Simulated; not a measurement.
# λ, α²F and ρ(T) of TmGa3 (Pm-3m), part 3 of 4

How good a conductor is TmGa3 (Pm-3m) when only phonons scatter, and how much computing does the answer need?

DFT PBEsol, scalar-relativistic, plane waves, PAW, the trivalent lanthanide norm-conserving with 4f in the core.

So far. Step 3 (Phonons: q 2×2×2, k 4×4×4): Among the solved wavevectors the lowest mode, translations apart, is -53.1 cm⁻¹, imaginary. Step 4 (Phonons by linear response: q 2×2×2, k 6×6×6): Among the solved wavevectors the lowest mode, translations apart, is 43.7 cm⁻¹, so these are real on this k mesh. The relaxed cell has a = 4.162 Å (conventional setting).

## 5. Electron–phonon run: q 2×2×2, k 6×6×6, scattering 8×8×8

Phonons, couplings and the Boltzmann equation in one run.

Contents of input.yaml:

```yaml
crystal:
  lattice:
    - [4.1619358433, 0.0, 0.0]
    - [0.0, 4.1619358433, 0.0]
    - [0.0, 0.0, 4.1619358433]
  atoms:
    - { symbol: Tm, position: [0.0, 0.0, 0.0] }
    - { symbol: Ga, position: [0.0, 0.5, 0.5] }
    - { symbol: Ga, position: [0.5, 0.0, 0.5] }
    - { symbol: Ga, position: [0.5, 0.5, 0.0] }
kpoints:
  mp_grid: { grid: [6, 6, 6] }
hamiltonian:
  xc: pbesol
  pseudopotentials:
    kind: paw
    paw: { Tm: "pseudopotentials/pbe/nc/lanthanide_3plus/Tm.nc.paw" }
scf:
  occupations: { method: methfessel_paxton, width: 0.2 }
output:
  eigenvalues: true
phonons:
  method: dfpt
  qmesh: [2, 2, 2]
  temperatures: { t_max: 1000, t_step: 50 }
  qpath:
    path:
      - [[0.0, 0.0, 0.0], [0.0, 0.5, 0.0], [0.5, 0.5, 0.0], [0.0, 0.0, 0.0], [0.5, 0.5, 0.5], [0.0, 0.5, 0.0]]
      - [[0.5, 0.5, 0.5], [0.5, 0.5, 0.0]]
    npoints: 10
  electrical_resistivity:
    mesh: [8, 8, 8]
    temperatures: [20.0, 50.0, 77.0, 100.0, 150.0, 200.0, 300.0, 400.0, 600.0, 800.0]
  superconductivity: { mesh: [8, 8, 8] }
```

Launch:

```
dft run input.yaml --threads 4 --pin off --max-ram 10240MiB --backend cpu --events-out ev --progress --plain --runs-dir out
```

Numbers of over 12 decimals in the logs are rounded to 6 here.

The log of the run:

```text
[...]
Crystal: 4 atoms, lattice volume = 72.092 Å³
Basis set: ecut = 680.284656 eV, 2945 PW (Γ), exchange–correlation on 72×72×72 points (8 copies of the dense FFT grid, shifted against one another)
Bands: 30, of which v1, the nominal top of the filled ones, is band 25 counted from 1 (24 counted from 0)
Symmetry: 48 space group operations
k-points: 20 of 216
[...]
SCF iter   1: F=—  HF=-12477.758770 eV  |F-HF|=—  |Δ(HF+E_count)|=         —  Δρ=4.41e-2  dr2=2.69e0  ethr=3.10e-3  ⟨swp⟩=5.3  Hψ=2370  notcnv=0
[...]
SCF iter  10: F=-12476.839995 eV  HF=-12476.839995 eV  |F-HF|=3.64e-12  |Δ(HF+E_count)|=  9.28e-11  S|Δr|=    0.00e0  Δρ=8.47e-8  dr2=4.63e-12  ethr=1.00e-12  ⟨swp⟩=7.8  Hψ=4032  notcnv=0
[...]
SCF 1 converged in 10 iterations: F = -12476.839995 eV  dr2 = 4.63e-12
[...]
SCF iter   2: F=-12476.839995 eV  HF=-12476.839995 eV  |F-HF|=5.46e-12  |Δ(HF+E_count)|=   1.96e-7  S|Δr|=    0.00e0  Δρ=9.71e-8  dr2=4.09e-12  ethr=1.00e-12  ⟨swp⟩=6.7  Hψ=3096  notcnv=0
SCF 2 converged in 2 iterations: F = -12476.839995 eV  dr2 = 4.09e-12
[...]
SCF iter   1: F=—  HF=-12477.758770 eV  |F-HF|=—  |Δ(HF+E_count)|=         —  Δρ=4.41e-2  dr2=2.69e0  ethr=3.10e-3  ⟨swp⟩=5.3  Hψ=2370  notcnv=0
[...]
SCF iter  10: F=-12476.839995 eV  HF=-12476.839995 eV  |F-HF|=3.64e-12  |Δ(HF+E_count)|=  9.28e-11  S|Δr|=    0.00e0  Δρ=8.46e-8  dr2=4.62e-12  ethr=1.00e-12  ⟨swp⟩=3.0  Hψ=2416  notcnv=0
SCF 3 converged in 10 iterations: F = -12476.839995 eV  dr2 = 4.62e-12
[...]
SCF converged after 10 iterations
[...]
Free energy (F): -12476.839995 eV
[...]
Internal energy: -12476.843594 eV  (E = F + TS)
E sigma→0 (E₀):  -12476.840895 eV
Entropy (-TS):   0.003599 eV (0.900 meV/atom)
Fermi energy:    12.118205 eV
[...]
--- Band table (eV; the first three rows and the last of 20) ---
  k-point 0: bands = [... 21 lower, 8.6167, 10.4537, 10.4537, 10.4537, 14.8599, 14.8599, 14.8599, 15.0460, ... 1 higher]
  k-point 1: bands = [... 21 lower, 8.8348, 10.4446, 10.4446, 11.3103, 14.2357, 14.2357, 14.2664, 14.9171, ... 1 higher]
  k-point 2: bands = [... 21 lower, 9.4959, 10.3794, 10.3794, 12.2202, 12.7319, 13.8352, 13.8352, 15.0395, ... 1 higher]
  k-point 19: bands = [... 21 lower, 6.2668, 7.7842, 9.6360, 9.6360, 9.6360, 14.2690, 16.4930, 16.4930, ... 1 higher]
[...]
ASR residual: 1.356e-4 → 0.000e0 eV/Å²; symmetrization residual: 2.310e-7 eV/Å²
  ASR residual per site (eV/Å²): 1.36e-4 1.21e-5 1.21e-5 1.21e-5
[...]
--- Phonons (arbitrary-q DFPT): 4 irreducible q on the 2×2×2 mesh ---
[...]
interpolated dispersion: 62 rows × 12 modes
[...]
--- Electrical resistivity: potentials and phonons of a 2×2×2 supercell ---
  scattering by harmonic phonons alone, with no dipole-dipole term; scattering by other electrons, impurities, surfaces and spin disorder is left out, and so is spin–orbit coupling
  the resistivity is that of a variational response, whose dependence on the energy is improved iteratively
  at the Fermi level of each mesh (of a tensor a third of its trace):
           mesh   spin    states/(eV spin)  plasma energy (eV)         λ      λ_tr    ħω_log (meV)
          8×8×8                     0.6753              6.8762    0.4658    0.4748          13.001
          4×4×4                     0.4764              5.0485    0.3414    0.3577          12.505
  resistivity on the deck's mesh, µΩ·cm:
     T (K)       trace/3  mesh converged            xx            yy            zz    lowest order   relaxation time
     20.00     4.0480e-2             yes     4.0480e-2     4.0480e-2     4.0480e-2       6.6235e-2         4.1747e-2
     50.00     8.3112e-1              no     8.3112e-1     8.3112e-1     8.3112e-1       9.8330e-1         8.1208e-1
     77.00      2.0425e0              no      2.0425e0      2.0425e0      2.0425e0        2.1964e0          2.0078e0
    100.00      3.1178e0              no      3.1178e0      3.1178e0      3.1178e0        3.2535e0          3.0849e0
    150.00      5.3657e0              no      5.3657e0      5.3657e0      5.3657e0        5.4857e0          5.3463e0
    200.00      7.5140e0              no      7.5140e0      7.5140e0      7.5140e0        7.6458e0          7.5060e0
    300.00      1.1687e1              no      1.1687e1      1.1687e1      1.1687e1        1.1882e1          1.1696e1
    400.00      1.5806e1              no      1.5806e1      1.5806e1      1.5806e1        1.6105e1          1.5829e1
    600.00      2.4028e1              no      2.4028e1      2.4028e1      2.4028e1        2.4674e1          2.4076e1
    800.00      3.2250e1              no      3.2250e1      3.2250e1      3.2250e1        3.3381e1          3.2316e1
  mean free path at 20 K (of a tensor a third of its trace): 3408 nm by what each carries, 2677 by the Fermi surface alone
  Hall coefficient in a weak field at 20 K (a third of the trace): -2.654e-10 m³/C (how far it moves between the two finest meshes is not known); by each state's relaxation time: -2.594e-10 m³/C; by a constant relaxation time: -2.272e-10 m³/C
[...]
the resistivity times a path that all electrons share, by the Fermi surface of the deck's mesh alone (a third of the trace): 1.084e-15 Ω·m²
  not converged in the mesh (λ; λ_tr; the resistivity at 50 K by 34.08 %; the resistivity at 77 K by 37.68 %; the resistivity at 100 K by 38.38 %; the resistivity at 150 K by 38.88 %; the resistivity at 200 K by 39.24 %; the resistivity at 300 K by 39.97 %; the resistivity at 400 K by 40.68 %; the resistivity at 600 K by 41.90 %; the resistivity at 800 K by 43.14 %): between neighbouring meshes, the two finest first, [...]
  vibrations of 8 cells: unjudged by the run; compare a larger repeat
  the changes of the potential over all sites missed a rigid shift's by 0.00 % (the site terms' by 0.09 %)
  at the force constants' own smearing the fine mesh and the k-points of their solves give squared frequencies that differ by 43.7 % of the larger at the most, at (-0.5, -0.5, -0.5)
--- Superconductivity: potentials and phonons of a 2×2×2 supercell ---
           mesh         λ    ħω_log (meV)  μ* declared at (meV)
          8×8×8    0.4658          13.001               14.939
          4×4×4    0.3414          12.505               14.518
  λ by the species' shares of the modes' patterns: Tm 0.1244, Ga 0.3414
  with the Fermi level up to 24.6 meV (the hardest mode) off, states and modes as they are: density of states 0.6644 to 0.6881 /eV of one spin and cell, λ 0.4604 to 0.4724
  transition temperature on the deck's mesh (K), isotropic and anisotropic, restricted to the Fermi surface (FSR) and over the full bandwidth (FBW), and the last with the density of states resolved in a narrower window:
        μ*   McMillan   Allen–Dynes      iso. FSR      iso. FBW    aniso. FSR    aniso. FBW  narrow window
      0.08      1.880         1.920         1.771         1.771         1.814         1.813          1.814
      0.10      1.363         1.390         1.247         1.246         1.286         1.286          1.286
      0.12      0.937         0.954         0.833         0.833         0.868         0.868          0.868
      0.13      0.758         0.771         0.665         0.665         0.698         0.698          0.698
      0.14      0.602         0.612         0.521         0.522         0.552         0.552          0.552
      0.16      0.354         0.360         0.301         0.302         0.325         0.326          0.325
      0.20      0.083         0.084    none_found    none_found    none_found    none_found     none_found
  none_found: no transition down to 0.1 K
  isotope coefficients −∂ln Tc/∂ln M under μ* = 0.13, the force constants as they are, of the isotropic transitions restricted to the Fermi surface and over the full bandwidth: Tm 0.084 and 0.084, Ga 0.218 and 0.218
  gaps at the Fermi level over the full bandwidth under μ* = 0.1, 0.321 K: 0.140 to 0.229 meV
[...]
not converged in the mesh (λ, the transition temperature): between neighbouring meshes, the two finest first, λ moves by 26.72 % and the anisotropic transition temperature over the full bandwidth at μ* = 0.13 by (not known); converged means that the two finest part by at most 2.00 % and 5.00 %
  vibrations of 8 cells: unjudged by the run; compare a larger repeat
[...]
```

Elapsed: 5 min, on 4 threads of Arm Neoverse V1, shared host; peak memory 2.9 GiB.

This step gave:

| Item | Value |
| --- | --- |
| resistivity at 300 K | 11.69 μΩ cm |
| coupling constant λ | 0.4658 |
| density of states at the Fermi level | 0.6753 states/eV a spin and cell |
| log mean phonon energy ħω_log | 13 meV |
| transport coupling constant λ_tr | 0.4748, 0.4748, 0.4748 (xx, yy, zz) |
| Drude plasma energy | 6.876, 6.876, 6.876 eV (xx, yy, zz) |
| resistivity times mean free path | 10.84, 10.84, 10.84 × 10⁻¹⁶ Ω m² (xx, yy, zz) |
| second-moment phonon energy ħω₂ | 14.94 meV |

Some points of the scattering mesh along the symmetry lines, up to three branches each (those of largest λ), at most 39 rows; the frequencies are those of the scattering step, which can differ from the solved and plainly interpolated ones; single rows converge slowly. Mode couplings:

```
   q1     q2     q3  branch  ħω (meV)     λ_q  half width (meV)
0.125    0.5      0       4     11.48  0.0422            0.0118
0.125    0.5      0       6     15.05  0.0449            0.0216
0.125    0.5      0      12     21.67  0.0415            0.0413
 0.25   0.25      0       2      8.19  0.0493           0.00702
 0.25   0.25      0       4     12.04     0.1            0.0309
 0.25   0.25      0       6     13.43  0.0498             0.019
0.375  0.375  0.375       1         7  0.0888           0.00925
0.375  0.375  0.375       2         7  0.0888           0.00925
0.375  0.375  0.375       5     10.63  0.0848            0.0204
    0    0.5      0       5     13.64   0.051            0.0201
    0    0.5      0       6     15.36  0.0556            0.0278
    0    0.5      0       9     18.87  0.0581            0.0439
  0.5    0.5      0       5     13.04   0.366             0.132
  0.5    0.5      0       8     17.74  0.0596            0.0398
  0.5    0.5      0      10     20.88   0.079            0.0731
```

The run reports squared frequencies that differ by up to 44 % between the solve mesh and the fine mesh. By its own test the run is not converged in the mesh. λ = 0.466 and 11.7 μΩ cm at 300 K. The run's own test puts 40 % between its two finest meshes on the component of the resistivity at 300 K that moves most, so it is not converged. By the run's own test λ moves by 27 % between its two finest scattering meshes.

## 6. Coupling and resistivity: q 2×2×2, k 6×6×6, scattering 12×12×12

The next rung changes the scattering mesh, which samples the Fermi surface.

Edit input.yaml of step 5 so:

```diff
@@ -31,4 +31,4 @@
   electrical_resistivity:
-    mesh: [8, 8, 8]
+    mesh: [12, 12, 12]
     temperatures: [20.0, 50.0, 77.0, 100.0, 150.0, 200.0, 300.0, 400.0, 600.0, 800.0]
-  superconductivity: { mesh: [8, 8, 8] }
+  superconductivity: { mesh: [12, 12, 12] }
```

The log of the run:

```text
[...]
Crystal: 4 atoms, lattice volume = 72.092 Å³
Basis set: ecut = 680.284656 eV, 2945 PW (Γ), exchange–correlation on 72×72×72 points (8 copies of the dense FFT grid, shifted against one another)
Bands: 30, of which v1, the nominal top of the filled ones, is band 25 counted from 1 (24 counted from 0)
Symmetry: 48 space group operations
k-points: 20 of 216
[...]
SCF iter   1: F=—  HF=-12477.758770 eV  |F-HF|=—  |Δ(HF+E_count)|=         —  Δρ=4.41e-2  dr2=2.69e0  ethr=3.10e-3  ⟨swp⟩=5.3  Hψ=2370  notcnv=0
[...]
SCF iter  10: F=-12476.839995 eV  HF=-12476.839995 eV  |F-HF|=3.64e-12  |Δ(HF+E_count)|=  9.28e-11  S|Δr|=    0.00e0  Δρ=8.47e-8  dr2=4.63e-12  ethr=1.00e-12  ⟨swp⟩=7.8  Hψ=4032  notcnv=0
[...]
SCF 1 converged in 10 iterations: F = -12476.839995 eV  dr2 = 4.63e-12
[...]
SCF iter   2: F=-12476.839995 eV  HF=-12476.839995 eV  |F-HF|=5.46e-12  |Δ(HF+E_count)|=   1.96e-7  S|Δr|=    0.00e0  Δρ=9.71e-8  dr2=4.09e-12  ethr=1.00e-12  ⟨swp⟩=6.7  Hψ=3096  notcnv=0
SCF 2 converged in 2 iterations: F = -12476.839995 eV  dr2 = 4.09e-12
[...]
SCF iter   1: F=—  HF=-12477.758770 eV  |F-HF|=—  |Δ(HF+E_count)|=         —  Δρ=4.41e-2  dr2=2.69e0  ethr=3.10e-3  ⟨swp⟩=5.3  Hψ=2370  notcnv=0
[...]
SCF iter  10: F=-12476.839995 eV  HF=-12476.839995 eV  |F-HF|=3.64e-12  |Δ(HF+E_count)|=  9.28e-11  S|Δr|=    0.00e0  Δρ=8.46e-8  dr2=4.62e-12  ethr=1.00e-12  ⟨swp⟩=3.0  Hψ=2416  notcnv=0
SCF 3 converged in 10 iterations: F = -12476.839995 eV  dr2 = 4.62e-12
[...]
SCF converged after 10 iterations
[...]
Free energy (F): -12476.839995 eV
[...]
Internal energy: -12476.843594 eV  (E = F + TS)
E sigma→0 (E₀):  -12476.840895 eV
Entropy (-TS):   0.003599 eV (0.900 meV/atom)
Fermi energy:    12.118205 eV
[...]
--- Band table (eV; the first three rows and the last of 20) ---
  k-point 0: bands = [... 21 lower, 8.6167, 10.4537, 10.4537, 10.4537, 14.8599, 14.8599, 14.8599, 15.0460, ... 1 higher]
  k-point 1: bands = [... 21 lower, 8.8348, 10.4446, 10.4446, 11.3103, 14.2357, 14.2357, 14.2664, 14.9171, ... 1 higher]
  k-point 2: bands = [... 21 lower, 9.4959, 10.3794, 10.3794, 12.2202, 12.7319, 13.8352, 13.8352, 15.0395, ... 1 higher]
  k-point 19: bands = [... 21 lower, 6.2668, 7.7842, 9.6360, 9.6360, 9.6360, 14.2690, 16.4930, 16.4930, ... 1 higher]
[...]
ASR residual: 1.356e-4 → 0.000e0 eV/Å²; symmetrization residual: 2.310e-7 eV/Å²
  ASR residual per site (eV/Å²): 1.36e-4 1.21e-5 1.21e-5 1.21e-5
[...]
--- Phonons (arbitrary-q DFPT): 4 irreducible q on the 2×2×2 mesh ---
[...]
interpolated dispersion: 62 rows × 12 modes
[...]
--- Electrical resistivity: potentials and phonons of a 2×2×2 supercell ---
[...]
at the Fermi level of each mesh (of a tensor a third of its trace):
[...]
12×12×12                     0.7984              7.0792    0.5393    0.5450          12.915
          6×6×6                     0.7470              6.6518    0.4903    0.5043          13.098
          3×3×3                     0.9506              7.1891    0.5957    0.6089          13.785
  resistivity on the deck's mesh, µΩ·cm:
[...]
20.00     4.6449e-2              no     4.6449e-2     4.6449e-2     4.6449e-2       7.3885e-2         4.8113e-2
     50.00     9.0285e-1             yes     9.0285e-1     9.0285e-1     9.0285e-1        1.0620e0         8.8726e-1
     77.00      2.2055e0              no      2.2055e0      2.2055e0      2.2055e0        2.3669e0          2.1803e0
    100.00      3.3620e0              no      3.3620e0      3.3620e0      3.3620e0        3.5036e0          3.3438e0
    150.00      5.7736e0              no      5.7736e0      5.7736e0      5.7736e0        5.8959e0          5.7792e0
    200.00      8.0639e0              no      8.0639e0      8.0639e0      8.0638e0        8.1957e0          8.0910e0
    300.00      1.2466e1              no      1.2466e1      1.2466e1      1.2466e1        1.2649e1          1.2530e1
    400.00      1.6749e1              no      1.6749e1      1.6749e1      1.6749e1        1.7002e1          1.6846e1
    600.00      2.5135e1              no      2.5135e1      2.5135e1      2.5135e1        2.5567e1          2.5288e1
    800.00      3.3376e1              no      3.3376e1      3.3376e1      3.3376e1        3.4035e1          3.3577e1
[...]
vibrations of 8 cells: unjudged by the run; compare a larger repeat
[...]
--- Superconductivity: potentials and phonons of a 2×2×2 supercell ---
           mesh         λ    ħω_log (meV)  μ* declared at (meV)
       12×12×12    0.5393          12.915               14.903
          6×6×6    0.4903          13.098               15.030
          3×3×3    0.5957          13.785               15.321
  λ by the species' shares of the modes' patterns: Tm 0.1422, Ga 0.3972
[...]
0.08      3.085         3.168         2.949         2.945         3.000         2.996          2.995
      0.10      2.419         2.478         2.247         2.244         2.297         2.294          2.294
      0.12      1.833         1.874         1.654         1.653         1.702         1.700          1.700
      0.13      1.571         1.605         1.399         1.397         1.444         1.442          1.443
      0.14      1.331         1.359         1.169         1.168         1.213         1.211          1.211
      0.16      0.918         0.935         0.786         0.785         0.825         0.823          0.824
      0.20      0.351         0.356         0.292         0.290         0.318         0.317          0.317
[...]
vibrations of 8 cells: unjudged by the run; compare a larger repeat
[...]
```

Elapsed: 5.1 min, on 4 threads; peak memory 2.9 GiB; 20 min of CPU time.

Numbers from this step:

```yaml
resistivity_at_300_k: 12.47 μΩ cm
coupling_constant_lambda: 0.5393
density_of_states_at_the_fermi_level: 0.7984 states/eV a spin and cell
log_mean_phonon_energy_omega_log: 12.92 meV
transport_coupling_constant_lambda_tr: 0.545, 0.545, 0.545 (xx, yy, zz)
drude_plasma_energy: 7.079, 7.079, 7.079 eV (xx, yy, zz)
resistivity_times_mean_free_path: 9.747, 9.747, 9.747 × 10⁻¹⁶ Ω m² (xx, yy, zz)
second_moment_phonon_energy_omega: 14.90 meV
```

Solved on the 2×2×2 mesh alone; all other wavevectors are interpolated. The phonon branches at the labelled points (cm⁻¹):

```
    point  branch 1  branch 2  branch 3  branch 4  branch 9  branch 10  branch 11  branch 12
        Γ         0         0         0       100       138        190        190        190
  halfway        50        50        75       104       146        180        184        184
        X        82        82        95        95       155        158        174        174
  halfway        80        88       101       101       165        168        169        182
        M        73        97        97       107       147        182        182        182
  halfway        55        71        95       105       154        177        178        183
        Γ         0         0         0       100       138        190        190        190
  halfway        67        67        94        94       145        167        187        187
        R        44        44        83        83       137        194        194        194
  halfway        74        86        87        97       147        176        180        191
        X        82        82        95        95       155        158        174        174
jump to R        44        44        83        83       137        194        194        194
  halfway        60        79        90        90       139        188        188        189
        M        73        97        97       107       147        182        182        182
```

The Eliashberg function α²F has structure finer than the step of the table below, so its rows give means over 1 meV, whole bins alone (the curve runs from 0.096 to 24.5 meV). Peaks (meV: height): α²F 11.1: 0.410, 13.8: 0.380, 14.9: 0.354, 17.8: 0.681, 22.8: 0.480; α²F tr 8.6: 0.189, 11.1: 0.489, 13.8: 0.404, 14.7: 0.366, 17.8: 0.574, 22.6: 0.418.

Table of Eliashberg function α²F by phonon energy; means over each step:

```
phonon energy (meV)      α²F   α²F tr
                  1   3.7e-5   3.7e-5
                  2   8.3e-4   5.8e-4
                  3  0.00359  0.00258
                  4  0.00967  0.00754
                  5   0.0252   0.0251
                  6   0.0436   0.0441
                  7   0.0657   0.0676
                  8    0.117    0.125
                  9    0.123    0.130
                 10    0.175    0.204
                 11    0.315    0.369
                 12    0.277    0.285
                 13    0.213    0.219
                 14    0.241    0.255
                 15    0.322    0.331
                 16   0.0347   0.0351
                 17    0.125    0.118
                 18    0.433    0.374
                 19    0.148    0.139
                 20    0.149    0.152
                 21    0.202    0.190
                 22    0.315    0.286
                 23    0.364    0.310
                 24   0.0664   0.0545
```

(Part 3 of 4 ends here.)

[Logs are printed without paths, hosts, clocks, repeated set-up lines and the standing remarks that a program may print on its own settings, such as how far it seeks lower states.]

[Hosts, paths, dates, database ids (printed as entryN), source tags and the programs' standing remarks are cut or masked in the printed files.]
